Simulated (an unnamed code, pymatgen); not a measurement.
**Powder patterns of CdInH with pymatgen**

Wanted: positions, intensities and indices of the lines of CdInH. A made-up structure: cell and coordinates come from a r2SCAN relaxation of a made-up starting structure.

Library: pymatgen 2026.9.24; kinematic powder X-ray diffraction, neutral independent atoms without anomalous dispersion, Lorentz-polarisation factor of an unpolarised beam without monochromator.

## Run 1: Cu Kα1 X-rays, λ = 1.54056 Å

sample.cif:

```cif
data_sample
_cell_length_a 5.20082
_cell_length_b 3.12647
_cell_length_c 6.95166
_cell_angle_alpha 90.0000
_cell_angle_beta 90.0000
_cell_angle_gamma 90.0000
_space_group_name_H-M_alt 'Pmma'
_space_group_IT_number 51
loop_
_space_group_symop_operation_xyz
  'x,y,z'
  '-x,-y,-z'
  '-x+1/2,-y,z'
  'x+1/2,y,-z'
  'x+1/2,-y,-z'
  '-x+1/2,y,z'
  '-x,y,-z'
  'x,-y,z'
loop_
_atom_site_label
_atom_site_type_symbol
_atom_site_fract_x
_atom_site_fract_y
_atom_site_fract_z
_atom_site_occupancy
  In1 In 0.250000 0.500000 0.62242 1
  Cd1 Cd 0.250000 0.000000 0.20081 1
  H1 H 0.000000 0.000000 0.000000 1
```

run.py:

```python
from pymatgen.analysis.diffraction.xrd import XRDCalculator
from pymatgen.core import Structure

s = Structure.from_file("sample.cif")
print(s.composition.formula, "|", len(s), "sites | density %.3f g/cm^3" % s.density)
calc = XRDCalculator(wavelength="CuKa1")
pat = calc.get_pattern(s, two_theta_range=(10, 75))
print("two_theta,d_spacing,intensity,reflections")
for tt, d, i, hkls in zip(pat.x, pat.d_hkls, pat.y, pat.hkls):
    if i < 0.5:
        continue
    print(f"{tt:.3f},{d:.4f},{i:.2f}," + " ".join("(" + " ".join(map(str, h["hkl"])) + ")x%d" % h["multiplicity"] for h in hkls))
```

```console
$ python run.py
```

```text
Cd2 In2 H2 | 6 sites | density 6.706 g/cm^3
two_theta,d_spacing,intensity,reflections
12.723,6.9517,18.47,(0 0 1)x2
21.319,4.1644,4.17,(1 0 1)x4
25.607,3.4758,12.95,(0 0 2)x2
30.918,2.8899,69.21,(1 0 2)x4
31.346,2.8514,28.81,(0 1 1)x4
34.461,2.6004,40.76,(2 0 0)x2
35.887,2.5003,100.00,(1 1 1)x8
36.874,2.4356,3.25,(2 0 1)x4
38.705,2.3245,10.25,(0 1 2)x4
42.565,2.1222,4.29,(1 1 2)x8
42.682,2.1166,20.24,(1 0 3)x4
43.424,2.0822,6.57,(2 0 2)x4
47.269,1.9214,17.13,(2 1 1)x8
48.883,1.8616,15.94,(0 1 3)x4
52.619,1.7379,1.36,(0 0 4)x2
52.779,1.7330,8.43,(2 1 2)x8
55.720,1.6483,3.74,(1 0 4)x4
59.043,1.5632,8.33,(0 2 0)x2
59.540,1.5514,10.11,(3 0 2)x4
60.670,1.5251,0.67,(0 2 1)x4
60.941,1.5190,6.74,(0 1 4)x4
61.176,1.5137,16.13,(2 1 3)x8
62.665,1.4813,18.56,(3 1 1)x8
63.779,1.4581,6.46,(1 1 4)x8
64.429,1.4449,1.51,(2 0 4)x4
65.406,1.4257,1.76,(0 2 2)x4
67.287,1.3903,4.28,(0 0 5)x2
67.323,1.3897,1.07,(3 1 2)x8
67.409,1.3881,4.94,(3 0 3)x4
68.142,1.3750,13.31,(1 2 2)x8
69.987,1.3432,1.14,(1 0 5)x4
70.189,1.3398,9.65,(2 2 0)x4
71.678,1.3156,0.86,(2 2 1)x8
71.927,1.3116,8.00,(2 1 4)x8
72.659,1.3002,4.41,(4 0 0)x2
```

Time and hardware: 1.9 s on 4 threads of AMD EPYC 7B13 (Zen 3) (shared host), peak memory 0.17 GiB.

35 lines are printed; the strongest is 111 at 35.89° (d = 2.500 Å).

## Run 2: Mo Kα (mean) X-rays, λ = 0.71073 Å

Changes to run.py:

```diff
@@ -6,2 +6,2 @@
-calc = XRDCalculator(wavelength="CuKa1")
-pat = calc.get_pattern(s, two_theta_range=(10, 75))
+calc = XRDCalculator(wavelength="MoKa")
+pat = calc.get_pattern(s, two_theta_range=(0, 35))
@@ -10 +10 @@
-    if i < 0.5:
+    if i < 1:
```

```console
$ python run.py
```

```text
Cd2 In2 H2 | 6 sites | density 6.706 g/cm^3
two_theta,d_spacing,intensity,reflections
5.860,6.9517,16.81,(0 0 1)x2
9.791,4.1644,3.90,(1 0 1)x4
11.736,3.4758,12.30,(0 0 2)x2
14.127,2.8899,67.41,(1 0 2)x4
14.319,2.8514,28.12,(0 1 1)x4
15.709,2.6004,40.44,(2 0 0)x2
16.342,2.5003,100.00,(1 1 1)x8
16.779,2.4356,3.26,(2 0 1)x4
17.588,2.3245,10.41,(0 1 2)x4
19.280,2.1222,4.46,(1 1 2)x8
19.331,2.1166,21.05,(1 0 3)x4
19.653,2.0822,6.86,(2 0 2)x4
21.317,1.9214,18.33,(2 1 1)x8
22.009,1.8616,17.22,(0 1 3)x4
23.598,1.7379,1.50,(0 0 4)x2
23.665,1.7330,9.32,(2 1 2)x8
24.901,1.6483,4.20,(1 0 4)x4
26.279,1.5632,9.52,(0 2 0)x2
26.484,1.5514,11.59,(3 0 2)x4
27.059,1.5190,7.77,(0 1 4)x4
27.155,1.5137,18.63,(2 1 3)x8
27.761,1.4813,21.58,(3 1 1)x8
28.212,1.4581,7.54,(1 1 4)x8
28.475,1.4449,1.77,(2 0 4)x4
28.867,1.4257,2.06,(0 2 2)x4
29.618,1.3903,5.06,(0 0 5)x2
29.632,1.3897,1.27,(3 1 2)x8
29.666,1.3881,5.83,(3 0 3)x4
29.957,1.3750,15.75,(1 2 2)x8
30.683,1.3432,1.35,(1 0 5)x4
30.763,1.3398,11.46,(2 2 0)x4
31.343,1.3156,1.02,(2 2 1)x8
31.440,1.3116,9.51,(2 1 4)x8
31.723,1.3002,5.24,(4 0 0)x2
32.831,1.2575,8.41,(1 2 3)x8
33.030,1.2501,2.74,(2 2 2)x8
33.471,1.2341,1.75,(1 1 5)x8
33.660,1.2274,1.61,(3 0 4)x4
33.696,1.2261,6.59,(2 0 5)x4
33.933,1.2178,1.23,(4 0 2)x4
34.962,1.1830,4.04,(4 1 1)x8
```

Time and hardware: 1.8 s on 4 threads of AMD EPYC 7B13 (Zen 3), with other jobs on the host, peak memory 0.18 GiB.

41 lines are printed; the strongest is 111 at 16.34° (d = 2.500 Å).

**Reading.** The cell of run 1 is orthorhombic, Pmma. In the true structure no condition holds for general hkl: the lattice is primitive. Further conditions: hk0: h=2n (conditions on zones mark glide planes, those on rows screw axes). Absences alone leave P2_1ma, Pm2a and Pmma; intensities must choose among them. The listed lines don't settle it: they also obey conditions that the true group lacks (for one, hk0: h+k=2n), since the lines that break them are weak, overlapped or out of range. Groups such as P2_1mn, Pm2_1n, Pmmn, Pm2_1b, P2mb and Pmmb, each with conditions of its own, can't be excluded from this list.

[Logs are printed without paths, hosts, clocks, repeated set-up lines and the standing remarks that a program may print on its own settings, such as how far it seeks lower states.]

[A formula made up here can match a known compound.]
